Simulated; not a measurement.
# ZrGaSi in the AlB2 type: lattice stability ahead of a resistivity run

Question: is the lattice of ZrGaSi in the AlB2 type stable, and if so, what are its coupling constant and resistivity?

Calculated with an electronic-structure code; DFT PBE, scalar-relativistic, plane waves, PAW; PAW set soft_1.

The structure was built from a prototype and need not be the compound's stable phase.

### 1. The starting structure

The structure is hexagonal, space group P-6m2 (No. 187). The conventional cell has a = 4.104 Å, b = 4.104 Å, c = 4.309 Å, α = 90.00°, β = 90.00°, γ = 120.00°. Nearest to Zr lie 6 Ga at 3.20 Å and 6 Si at 3.20 Å. Ga has 3 Si at 2.37 Å and 6 Zr at 3.20 Å nearest. Nearest to Si lie 3 Ga at 2.37 Å and 6 Zr at 3.20 Å. Farther neighbours are not listed.

### 2. Rough relaxation

The start is far from rest, so a relaxation with loose thresholds does the first part.

Contents of input.yaml:

```yaml
crystal:
  lattice:
    - [4.10377, 0.0, 0.0]
    - [-2.05188, 3.55397, 0.0]
    - [0.0, 0.0, 4.30896]
  atoms:
    - { symbol: Zr, position: [0.0, 0.0, 0.0] }
    - { symbol: Ga, position: [0.33333333, 0.66666667, 0.5] }
    - { symbol: Si, position: [0.66666667, 0.33333333, 0.5] }
kpoints:
  mp_grid: { grid: [6, 6, 6] }
hamiltonian:
  xc: pbe
  pseudopotentials: { kind: paw, paw: { folder: soft_1 } }
scf:
  occupations: { method: gaussian, width: 0.1 }
output:
  forces: true
  stress: true
  eigenvalues: true
relax:
  adjacent_minimum: "off"
  f_tol: 0.05
  max_steps: 80
  cell: { stress_tol: 0.5 }
```

Launch:

```sh
dft run input.yaml --threads 4 --pin off --max-ram 12288MiB --backend cpu --events-out ev --progress --plain --runs-dir out
```

Numbers of over 12 decimals in the logs are rounded to 6 here.

Log:

```text
The last accepted step is kept in <dir> (removed where the run ends without a failure and the disk answers)
Engine: dft, aarch64-unknown-linux-gnu
Pseudopotentials: kind: paw
Pseudopotential: Zr, paw, valence charge 12, recommended cutoff 420 eV (normal), soft_1/Zr.paw
Pseudopotential: Ga, paw, valence charge 13, recommended cutoff 420 eV (normal), soft_1/Ga.paw
Pseudopotential: Si, paw, valence charge 4, recommended cutoff 420 eV (normal), soft_1/Si.paw
Functional definition: PBE
  parameter kappa = 0.804
  parameter beta = 0.066725
  exchange = pbe_x(kappa = kappa, mu = beta*pi^2/3)
  correlation = pbe_c(beta = beta)
Crystal: 3 atoms, lattice volume = 62.845 Å³
Basis set: ecut = 420 eV, 1203 PW (Γ), exchange–correlation on 60×60×60 points (8 copies of the dense FFT grid, shifted against one another)
Bands: 19, of which v1, the nominal top of the filled ones, is band 15 counted from 1 (14 counted from 0)
Symmetry: 12 space group operations
Space group: P-6m2 (ITA 187), of the structure as read, at distance tolerance 4.0e-5 Å
k-points: 28 of 216 (time reversal used)
Non-local potential: Zr, projectors of the file, l = 0: 3, l = 1: 2, l = 2: 2, l = 3: 1
Non-local potential: Ga, projectors of the file, l = 0: 2, l = 1: 2, l = 2: 3, l = 3: 1
Non-local potential: Si, projectors of the file, l = 0: 2, l = 1: 2, l = 2: 1
PAW form: soft (Blöchl's): semilocal exchange-correlation on the pseudo side does not see the compensation charge
PAW one-centre angular grid: Zr, 590 points (default); XC on 64 Gauss nodes
PAW one-centre angular grid: Ga, 590 points (default); XC on 64 Gauss nodes
PAW one-centre angular grid: Si, 110 points (default); XC on 64 Gauss nodes
Initial density: superposition of atomic densities (chi_scale 0.1, normalization cell, long waves kept (reshape's long-wave potential 0.00 eV rms))
Initial wavefunctions: pseudopotential atomic-orbital guess
Functional: x = pbe(κ = 0.804, μ = 0.219515), c = pbe(β = 0.066725)
SCF iter   1: F=—  HF=-8603.144357 eV  |F-HF|=—  |Δ(HF+E_count)|=         —  Δρ=3.15e-2  dr2=6.60e-1  ethr=3.10e-3  ⟨swp⟩=5.8  Hψ=2797  notcnv=0
preconditioner: auto → Kerker (q_TF=auto, 2.398 Å⁻¹)  [metal: Δε(μ)=0.009 eV  Ē_g=9.999 eV  σ=0.100 eV  W_gap=0.05  n_scr=20 (ndim 8)  ℏωp=21.5 eV  f_vac=0.000  D(μ)=4.20/eV (n_scr^D=52)]
SCF iter   2: F=—  HF=-8602.970190 eV  |F-HF|=—  |Δ(HF+E_count)|=   1.74e-1  Δρ=1.85e-2  dr2=1.30e-1  ethr=2.27e-3  ⟨swp⟩=2.0  Hψ=1171  notcnv=0  defer=4
SCF iter   3: F=—  HF=-8602.959987 eV  |F-HF|=—  |Δ(HF+E_count)|=   1.02e-2  Δρ=1.03e-2  dr2=5.44e-2  ethr=4.49e-4  ⟨swp⟩=2.0  Hψ=775  notcnv=0  defer=4
SCF iter   4: F=—  HF=-8602.962343 eV  |F-HF|=—  |Δ(HF+E_count)|=   2.36e-3  Δρ=1.95e-3  dr2=1.26e-3  ethr=1.87e-4  ⟨swp⟩=2.0  Hψ=944  notcnv=0  defer=4
SCF iter   5: F=—  HF=-8602.962293 eV  |F-HF|=—  |Δ(HF+E_count)|=   4.94e-5  Δρ=3.64e-4  dr2=5.83e-5  ethr=4.34e-6  ⟨swp⟩=2.6  Hψ=815  notcnv=0  defer=4
SCF iter   6: F=—  HF=-8602.962271 eV  |F-HF|=—  |Δ(HF+E_count)|=   2.25e-5  Δρ=8.92e-5  dr2=3.98e-6  ethr=2.01e-7  ⟨swp⟩=2.0  Hψ=825  notcnv=0  defer=4
SCF iter   7: F=—  HF=-8602.962273 eV  |F-HF|=—  |Δ(HF+E_count)|=   2.48e-6  Δρ=2.77e-5  dr2=4.62e-7  ethr=1.37e-8  ⟨swp⟩=2.0  Hψ=830  notcnv=0  defer=4
SCF iter   8: F=-8602.962273 eV  HF=-8602.962273 eV  |F-HF|=5.06e-9  |Δ(HF+E_count)|=   4.96e-8  Δρ=4.88e-6  dr2=1.99e-8  ethr=3.45e-10  ⟨swp⟩=5.4  Hψ=2351  notcnv=0
SCF 1 converged in 8 iterations: F = -8602.962273 eV  dr2 = 1.99e-8
  greatest PAW one-centre occupation: 0.996 electrons in one spin orbital (limit 2), on the Zr atom at site 0 (counted from 0), in its partial waves of l = 0
relax step   1: F+E_penalty+E_count = -8602.96227339 eV  Δ(F+E_penalty+E_count) = +0.000e0 eV  max|allowed force component| = 2.313e-17 eV/Å  Δτ_max = 0.0000 Å  P = -11.095 GPa  Ω = 62.845 Å³  (8 SCF iters, dr2 threshold 1.00e-7 eV, accepted)
Crystal: 3 atoms, lattice volume = 58.600 Å³
Basis set: ecut = 420 eV, 1153 PW (Γ), exchange–correlation on 60×60×60 points (8 copies of the dense FFT grid, shifted against one another)
Initial density: handed on by an earlier stage of this run
Initial wavefunctions: those handed on with the density
iter 1 solved again at ethr=3.69e-5 eV; its pass at ethr=3.10e-3 eV (dr2=1.07e-2 eV) is discarded
SCF iter   1: F=—  HF=-8603.346268 eV  |F-HF|=—  |Δ(HF+E_count)|=         —  Δρ=3.36e-3  dr2=1.12e-2  ethr=3.69e-5  ⟨swp⟩=2.1  Hψ=3508  notcnv=0
preconditioner: auto → Kerker (q_TF=auto, 2.426 Å⁻¹)  [metal: Δε(μ)=0.031 eV  Ē_g=11.303 eV  σ=0.100 eV  W_gap=0.17  n_scr=20 (ndim 8)  ℏωp=22.2 eV  f_vac=0.000  D(μ)=3.17/eV (n_scr^D=28)]
SCF iter   2: F=—  HF=-8603.344037 eV  |F-HF|=—  |Δ(HF+E_count)|=   2.23e-3  Δρ=1.97e-3  dr2=3.32e-3  ethr=3.69e-5  ⟨swp⟩=2.6  Hψ=829  notcnv=0
SCF iter   3: F=—  HF=-8603.343219 eV  |F-HF|=—  |Δ(HF+E_count)|=   8.18e-4  Δρ=8.61e-4  dr2=6.30e-4  ethr=1.15e-5  ⟨swp⟩=2.0  Hψ=778  notcnv=0
SCF iter   4: F=—  HF=-8603.342898 eV  |F-HF|=—  |Δ(HF+E_count)|=   3.21e-4  Δρ=2.54e-4  dr2=5.27e-5  ethr=2.17e-6  ⟨swp⟩=2.0  Hψ=827  notcnv=0
SCF iter   5: F=—  HF=-8603.342899 eV  |F-HF|=—  |Δ(HF+E_count)|=   8.61e-7  Δρ=8.02e-5  dr2=5.63e-6  ethr=1.82e-7  ⟨swp⟩=2.0  Hψ=815  notcnv=0
SCF iter   6: F=-8603.342898 eV  HF=-8603.342898 eV  |F-HF|=1.85e-8  |Δ(HF+E_count)|=   1.19e-6  Δρ=1.88e-5  dr2=2.26e-7  ethr=1.03e-9  ⟨swp⟩=5.2  Hψ=2942  notcnv=0
SCF 2 converged in 6 iterations: F = -8603.342898 eV  dr2 = 2.26e-7
relax step   2: F+E_penalty+E_count = -8603.34289799 eV  Δ(F+E_penalty+E_count) = -3.806e-1 eV  max|allowed force component| = 2.168e-17 eV/Å  Δτ_max = 0.0000 Å  P = -7.683 GPa  Ω = 58.600 Å³  energy of the carried Pulay correction = +4.752e-4 eV  (6 SCF iters, dr2 threshold 3.00e-7 eV, accepted)
Crystal: 3 atoms, lattice volume = 55.052 Å³
Basis set: ecut = 420 eV, 1081 PW (Γ), exchange–correlation on 60×60×60 points (8 copies of the dense FFT grid, shifted against one another)
iter 1 solved again at ethr=5.55e-5 eV; its pass at ethr=3.10e-3 eV (dr2=1.61e-2 eV) is discarded
SCF iter   1: F=—  HF=-8603.594876 eV  |F-HF|=—  |Δ(HF+E_count)|=         —  Δρ=3.85e-3  dr2=1.63e-2  ethr=5.55e-5  ⟨swp⟩=1.6  Hψ=3879  notcnv=0
preconditioner: auto → Kerker (q_TF=auto, 2.452 Å⁻¹)  [metal: Δε(μ)=0.056 eV  Ē_g=11.596 eV  σ=0.100 eV  W_gap=0.30  n_scr=20 (ndim 8)  ℏωp=22.9 eV  f_vac=0.000  D(μ)=2.94/eV (n_scr^D=20)]
SCF iter   2: F=—  HF=-8603.591596 eV  |F-HF|=—  |Δ(HF+E_count)|=   3.28e-3  Δρ=2.16e-3  dr2=4.49e-3  ethr=5.55e-5  ⟨swp⟩=2.2  Hψ=693  notcnv=0
SCF iter   3: F=—  HF=-8603.590407 eV  |F-HF|=—  |Δ(HF+E_count)|=   1.19e-3  Δρ=9.05e-4  dr2=6.56e-4  ethr=1.55e-5  ⟨swp⟩=2.0  Hψ=807  notcnv=0
SCF iter   4: F=—  HF=-8603.590038 eV  |F-HF|=—  |Δ(HF+E_count)|=   3.69e-4  Δρ=3.32e-4  dr2=8.16e-5  ethr=2.26e-6  ⟨swp⟩=2.4  Hψ=951  notcnv=0
SCF iter   5: F=—  HF=-8603.590025 eV  |F-HF|=—  |Δ(HF+E_count)|=   1.31e-5  Δρ=1.17e-4  dr2=8.94e-6  ethr=2.81e-7  ⟨swp⟩=2.0  Hψ=828  notcnv=0
SCF iter   6: F=—  HF=-8603.590023 eV  |F-HF|=—  |Δ(HF+E_count)|=   2.07e-6  Δρ=2.44e-5  dr2=3.61e-7  ethr=3.08e-8  ⟨swp⟩=2.0  Hψ=811  notcnv=0
SCF iter   7: F=-8603.590023 eV  HF=-8603.590023 eV  |F-HF|=2.24e-8  |Δ(HF+E_count)|=   7.38e-8  Δρ=7.00e-6  dr2=4.25e-8  ethr=1.03e-9  ⟨swp⟩=7.2  Hψ=2877  notcnv=0
SCF 3 converged in 7 iterations: F = -8603.590023 eV  dr2 = 4.25e-8
relax step   3: F+E_penalty+E_count = -8603.59002331 eV  Δ(F+E_penalty+E_count) = -2.471e-1 eV  max|allowed force component| = 1.523e-17 eV/Å  Δτ_max = 0.0000 Å  P = -3.486 GPa  Ω = 55.052 Å³  energy of the carried Pulay correction = +8.988e-4 eV  (7 SCF iters, dr2 threshold 3.00e-7 eV, accepted)
[...]
relax step   4: F+E_penalty+E_count = -8603.70761655 eV  Δ(F+E_penalty+E_count) = -1.176e-1 eV  max|allowed force component| = 2.467e-17 eV/Å  Δτ_max = 0.0000 Å  P = +0.245 GPa  Ω = 52.488 Å³  energy of the carried Pulay correction = +1.222e-3 eV  (6 SCF iters, dr2 threshold 3.00e-7 eV, accepted)
[...]
relax step   5: F+E_penalty+E_count = -8603.71792293 eV  Δ(F+E_penalty+E_count) = -1.031e-2 eV  max|allowed force component| = 4.433e-17 eV/Å  Δτ_max = 0.0000 Å  P = -0.369 GPa  Ω = 52.535 Å³  energy of the carried Pulay correction = +1.217e-3 eV  (6 SCF iters, dr2 threshold 3.00e-7 eV, accepted)
[...]
relax step   6: F+E_penalty+E_count = -8603.71795686 eV  Δ(F+E_penalty+E_count) = -3.394e-5 eV  max|allowed force component| = 3.277e-17 eV/Å  Δτ_max = 0.0000 Å  P = +0.500 GPa  Ω = 52.023 Å³  energy of the carried Pulay correction = +1.283e-3 eV  (6 SCF iters, dr2 threshold 3.00e-7 eV, rejected (line search))
[...]
relax step   7: F+E_penalty+E_count = -8603.71873760 eV  Δ(F+E_penalty+E_count) = -8.147e-4 eV  max|allowed force component| = 2.641e-17 eV/Å  Δτ_max = 0.0000 Å  P = -0.011 GPa  Ω = 52.314 Å³  energy of the carried Pulay correction = +1.245e-3 eV  (6 SCF iters, accepted)
Basis set: ecut = 420 eV, 1007 PW (Γ), exchange–correlation on 60×60×48 points (8 copies of the dense FFT grid, shifted against one another)
Initial wavefunctions: pseudopotential atomic-orbital guess (no wavefunctions were taken with the density)
iter 1 solved again at ethr=2.35e-8 eV; its pass at ethr=3.10e-3 eV (dr2=6.80e-6 eV) is discarded
SCF iter   1: F=—  HF=-8603.717805 eV  |F-HF|=—  |Δ(HF+E_count)|=         —  Δρ=1.65e-4  dr2=4.35e-6  ethr=2.35e-8  ⟨swp⟩=3.0  Hψ=4435  notcnv=0
preconditioner: auto → none  [metal: Δε(μ)=0.094 eV  Ē_g=11.846 eV  σ=0.100 eV  W_gap=0.49  n_scr=8 (ndim 8)  ℏωp=23.5 eV  f_vac=0.000  D(μ)=2.51/eV (n_scr^D=20)]
SCF iter   2: F=—  HF=-8603.717780 eV  |F-HF|=—  |Δ(HF+E_count)|=   2.43e-5  Δρ=1.26e-4  dr2=3.15e-6  ethr=1.50e-8  ⟨swp⟩=2.0  Hψ=672  notcnv=0
SCF iter   3: F=—  HF=-8603.717782 eV  |F-HF|=—  |Δ(HF+E_count)|=   1.41e-6  Δρ=3.36e-5  dr2=5.85e-7  ethr=1.09e-8  ⟨swp⟩=2.0  Hψ=825  notcnv=0
SCF iter   4: F=—  HF=-8603.717781 eV  |F-HF|=—  |Δ(HF+E_count)|=   6.21e-7  Δρ=4.70e-6  dr2=4.94e-9  ethr=2.02e-9  ⟨swp⟩=2.0  Hψ=832  notcnv=0
iter 5 did not close the SCF: its close was put off for the readings that it lacked (scf_convergence_deferred on its scf_iter line)
SCF iter   5: F=-8603.717781 eV  HF=-8603.717781 eV  |F-HF|=1.82e-11  |Δ(HF+E_count)|=   1.52e-9  Δρ=8.01e-7  dr2=1.45e-10  ethr=1.70e-11  ⟨swp⟩=2.6  Hψ=811  notcnv=0
SCF iter   6: F=-8603.717781 eV  HF=-8603.717781 eV  |F-HF|=0.00e0  |Δ(HF+E_count)|=  4.00e-11  Δρ=8.79e-8  dr2=3.52e-12  ethr=1.00e-12  ⟨swp⟩=2.0  Hψ=1608  notcnv=0
SCF 8 converged in 6 iterations: F = -8603.717781 eV  dr2 = 3.52e-12
relax step   8: F+E_penalty+E_count = -8603.71778112 eV  Δ(F+E_penalty+E_count) = +9.565e-4 eV  max|allowed force component| = 2.853e-17 eV/Å  Δτ_max = 0.0000 Å  P = -0.017 GPa  Ω = 52.314 Å³  stress off target by 1.02e-1 GPa  SCF on the basis re-selected at this cell (its energy is not comparable with the rows above)  (6 SCF iters)
basis re-selected at this cell: Δ(F+E_penalty+E_count) = +9.565e-4 eV, ΔP = -0.006 GPa vs the last step (what re-selecting the basis moved, of the pressure what is left beyond the Pulay correction that the steps carried, after the strain that the cell walked since its last selection, with what the two solves' SCF thresholds leave and, on support functions, any second-order correction that the steps lacked; it is no measure of the basis error at this ecutwfc). The dense FFT grid was sized anew with the basis: this SCF ran on 30×30×24 points, the steps before it on 30×30×30, so part of this shift can come from that change (see relax.cell in the input reference). [rest of the remark cut]
SCF converged after 6 iterations
Free energy (F): -8603.717781 eV
Harris-Foulkes:  -8603.717781 eV  (|F-HF|=0.00e0)
Internal energy: -8603.705233 eV  (E = F + TS)
E sigma→0 (E₀):  -8603.711507 eV
Entropy (-TS):   -0.012548 eV (-4.183 meV/atom)
Fermi energy:    13.412985 eV
--- Per-component energies (eV) ---
  E_band       = -85.321120
  E_kinetic    = 471.639494
  E_local      = -2017.337972  (includes V_loc(G=0)·N_el)
  E_nonlocal   = 3.666931
  E_hartree    = 1124.011729
  E_xc         = -276.755425
  E_vxc        = -289.709518  (∫ρ·V_xc dr)
  E_paw        = -5466.061251  (= ΣΔE_a)
  E_vpaw       = -501.603321  (= ΣTr[D̂ρ^β])
  E_aug_tail   = -0.000194  (compensation charges beyond the density's cutoff)
  E_ewald      = -2442.868547
  E_smearing   = -0.012548  (= −TS)
  E_closure    = -0.000000  (closes the sum)
  Σ components = -8603.717781   (vs F -8603.717781, Δ=0.00e0)
--- Forces (eV/Å), atoms counted from 1 ---
  atom   1  Zr    -0.00000000    -0.00000000     0.00000000
  atom   2  Ga     0.00000000     0.00000000     0.00000000
  atom   3  Si     0.00000000     0.00000000     0.00000000
  max |Σ_I F_I| component: 3.93e-17 eV/Å
--- Stress (GPa, compression-positive) ---
        0.025374       0.000000       0.000000
        0.000000       0.025374       0.000000
        0.000000       0.000000      -0.101721
  P = ⅓ Tr σ = -0.0170 GPa (-0.170 kbar)
--- Band table (eV; the first three rows and the last of 28) ---
  k-point 0: bands = [... 11 lower, 9.8300, 11.3364, 12.4720, 12.6100, 14.6102, 14.6102, 14.8982, 14.8982]
  k-point 1: bands = [... 11 lower, 10.1154, 10.1154, 12.6440, 12.9979, 12.9979, 13.3194, 16.0732, 16.0732]
  k-point 2: bands = [... 11 lower, 10.9341, 10.9341, 11.8996, 11.8996, 13.5044, 14.2531, 14.2531, 14.8594]
  k-point 27: bands = [... 11 lower, 8.8976, 9.5928, 10.3236, 14.1971, 15.2535, 15.2703, 15.9536, 16.2128]
--- Relaxed structure (7 steps of the walk, 6 accepted, 1 SCFs on fresh bases) ---
  F+E_penalty+E_count = -8603.71778112 eV   max|allowed force component| = 2.853e-17 eV/Å   (the final SCF, on the basis selected at the relaxed cell)
  cell:  # Å, volume = 52.3136 Å³
    - [4.103798, -2.886770519547181e-6, 0.0]
    - [-2.051896, 3.553995, 0.0]
    - [0.0, 0.0, 3.586843]
  atoms:
    - { symbol: Zr, position: [0, 0, 0.0] }
    - { symbol: Ga, position: [0.333333, 0.666667, 0.500000] }
    - { symbol: Si, position: [0.666667, 0.333333, 0.500000] }
```

Run time: 7.9 s. Hardware: 4 threads of Arm Neoverse V2, shared host; peak memory 0.39 GiB.

Step by step:

```tsv
step	energy less that of the first step (eV)	largest force component (eV/Å)	pressure (GPa)	volume (Å³)
1	0.0000	0.0000	-11.10	62.84
2	-0.3806	0.0000	-7.68	58.60
3	-0.6278	0.0000	-3.49	55.05
4	-0.7453	0.0000	0.24	52.49
5	-0.7557	0.0000	-0.37	52.53
6	-0.7557	0.0000	0.50	52.02
7	-0.7565	0.0000	-0.01	52.31
8*	-0.7555	0.0000	-0.02	52.31
```

Relaxation steps marked * repeat the geometry before them on a plane-wave basis chosen anew for their cell, so energy and pressure can jump there. Relaxation step 6 was tried and not accepted.

Forces are held to the 12 operations that the run works with; a distortion that breaks them can't arise in this run.

```tsv
cell as run	before	after	change
a (Å)	4.104	4.104	+0.0 %
b (Å)	4.104	4.104	+0.0 %
c (Å)	4.309	3.587	-16.8 %
volume (Å³/atom)	20.95	17.44	-16.8 %
```

The relaxed structure:

```
Zr Ga Si
1.0
     4.10380    0.00000    0.00000
    -2.05190    3.55399    0.00000
     0.00000    0.00000    3.58684
Zr Ga Si
1 1 1
Direct
  0.00000 0.00000 0.00000
  0.33333 0.66667 0.50000
  0.66667 0.33333 0.50000
```

This step gave:

* pressure: -0.01699 GPa
* volume per atom: 17.44 Å³/atom
* metallic on mesh: yes
* gap on the k-mesh: 0 eV

The largest force is now zero by symmetry and the largest stress component 0.10 GPa.

### 3. Relaxing cell and atoms

Lattice constant and positions set the bands and the force constants, so the cell is relaxed first.

input.yaml, the sections that differ from step 2:

```yaml
crystal:
  lattice:
    - [4.1037977934, -2.8868e-06, 0.0]
    - [-2.0518963967, 3.5539945845, 0.0]
    - [0.0, 0.0, 3.586843045]
  atoms:
    - { symbol: Zr, position: [0.0, 0.0, 0.0] }
    - { symbol: Ga, position: [0.3333333333, 0.6666666667, 0.5] }
    - { symbol: Si, position: [0.6666666667, 0.3333333333, 0.5] }
kpoints:
  mp_grid: { grid: [9, 9, 8] }
relax:
  adjacent_minimum: "off"
  f_tol: 0.005
  max_steps: 80
  cell: { stress_tol: 0.05 }
# hamiltonian, scf, output: as in step 2
```

Log:

```text
[the first part of the log is left out]
  E_vxc        = -289.734552  (∫ρ·V_xc dr)
  E_paw        = -5466.242419  (= ΣΔE_a)
  E_vpaw       = -501.926096  (= ΣTr[D̂ρ^β])
  E_aug_tail   = -0.000181  (compensation charges beyond the density's cutoff)
  E_ewald      = -2443.778822
  E_smearing   = -0.011224  (= −TS)
  E_closure    = -0.000000  (closes the sum)
  Σ components = -8603.710284   (vs F -8603.710284, Δ=0.00e0)
[...]
--- Stress (GPa, compression-positive) ---
        0.000023      -0.000000       0.000000
       -0.000000       0.000023       0.000000
        0.000000       0.000000      -0.000019
  P = ⅓ Tr σ = 0.0000 GPa (0.000 kbar)
--- Band table (eV; the first three rows and the last of 60) ---
[...]
--- Relaxed structure (4 steps of the walk, 4 accepted, 1 SCFs on fresh bases) ---
[...]
cell:  # Å, volume = 52.2472 Å³
    - [4.097162, -2.8821074650173754e-6, 0.0]
    - [-2.048578, 3.548247, 0.0]
    - [0.0, 0.0, 3.593905]
  atoms:
    - { symbol: Zr, position: [0, 0, 0.0] }
    - { symbol: Ga, position: [0.333333, 0.666667, 0.5] }
    - { symbol: Si, position: [0.666667, 0.333333, 0.5] }
```

It took 7.7 s on 4 threads; peak memory 0.42 GiB; 28 s of CPU time.

Relaxation path:

```tsv
step	energy less that of the first step (eV)	largest force component (eV/Å)	pressure (GPa)	volume (Å³)
1	0.0000	0.0000	-0.18	52.31
2	-0.0002	0.0000	-0.15	52.32
3	-0.0002	0.0000	0.05	52.22
4	-0.0002	0.0000	0.00	52.25
5	-0.0002	0.0000	0.00	52.25
```

The log counts 1 steps on a newly chosen plane-wave basis, not all of them marked here; energy and pressure can jump at such steps.

```tsv
conventional cell, symmetrised	before	after	change
a (Å)	4.104	4.097	-0.2 %
b (Å)	4.104	4.097	-0.2 %
c (Å)	3.587	3.594	+0.2 %
volume (Å³/atom)	17.44	17.42	-0.1 %
```

The relaxed structure:

```
Zr Ga Si
1.0
     4.09716    0.00000    0.00000
    -2.04858    3.54825    0.00000
     0.00000    0.00000    3.59390
Zr Ga Si
1 1 1
Direct
  0.00000 0.00000 0.00000
  0.33333 0.66667 0.50000
  0.66667 0.33333 0.50000
```

This step gave:

```yaml
pressure: 9.20e-6 GPa
volume_per_atom: 17.42 Å³/atom
```

The largest force is now zero by symmetry and the largest stress component 2.3e-5 GPa.

### 4. Tight relaxation

No force is left; the cell is relaxed once more with another smearing and tight thresholds.

input.yaml, the sections that differ from step 3:

```yaml
crystal:
  lattice:
    - [4.0971615373, -2.8821e-06, 0.0]
    - [-2.0485782727, 3.5482474158, 0.0]
    - [0.0, 0.0, 3.5939048378]
  atoms:
    - { symbol: Zr, position: [0.0, 0.0, 0.0] }
    - { symbol: Ga, position: [0.3333333333, 0.6666666667, 0.5] }
    - { symbol: Si, position: [0.6666666667, 0.3333333333, 0.5] }
scf:
  occupations: { method: methfessel_paxton, width: 0.2 }
relax:
  adjacent_minimum: "off"
  f_tol: 0.001
  max_steps: 60
  cell: { stress_tol: 0.01 }
# kpoints, hamiltonian, output: as in step 3
```

Log:

```text
[the first part of the log is left out]
  E_vxc        = -289.744188  (∫ρ·V_xc dr)
  E_paw        = -5466.268316  (= ΣΔE_a)
  E_vpaw       = -501.970291  (= ΣTr[D̂ρ^β])
  E_aug_tail   = -0.000180  (compensation charges beyond the density's cutoff)
  E_ewald      = -2444.129738
  E_smearing   = -0.002459  (= −TS)
  E_closure    = 0.000000  (closes the sum)
  Σ components = -8603.705448   (vs F -8603.705448, Δ=0.00e0)
[...]
--- Stress (GPa, compression-positive) ---
       -0.001814       0.000000       0.000000
        0.000000      -0.001814       0.000000
        0.000000       0.000000       0.001247
  P = ⅓ Tr σ = -0.0008 GPa (-0.008 kbar)
--- Band table (eV; the first three rows and the last of 60) ---
[...]
--- Relaxed structure (3 steps of the walk, 3 accepted, 1 SCFs on fresh bases) ---
[...]
cell:  # Å, volume = 52.2245 Å³
    - [4.096442, -2.8815812572076253e-6, 0.0]
    - [-2.048219, 3.547624, 0.0]
    - [0.0, 0.0, 3.593605]
  atoms:
    - { symbol: Zr, position: [0, 0, 0.0] }
    - { symbol: Ga, position: [0.333333, 0.666667, 0.500000] }
    - { symbol: Si, position: [0.666667, 0.333333, 0.500000] }
```

Wall time 5.9 s (4 threads); peak memory 0.41 GiB; 22 s of CPU time.

Little changed from the start: no atom moved by 0.005 Å and no cell edge by 0.1 %.

Numbers from this step:

| Property | Result |
| --- | --- |
| pressure | -7.93e-4 GPa |
| volume per atom | 17.41 Å³/atom |

The largest force is now zero by symmetry and the largest stress component 0.0018 GPa, small enough for phonons.

[end of part 1 of 3]

[Logs are printed without paths, hosts, clocks, repeated set-up lines and the standing remarks that a program may print on its own settings, such as how far it seeks lower states.]

[Hosts, paths, dates, database ids (printed as entryN), source tags and the programs' standing remarks are cut or masked in the printed files.]
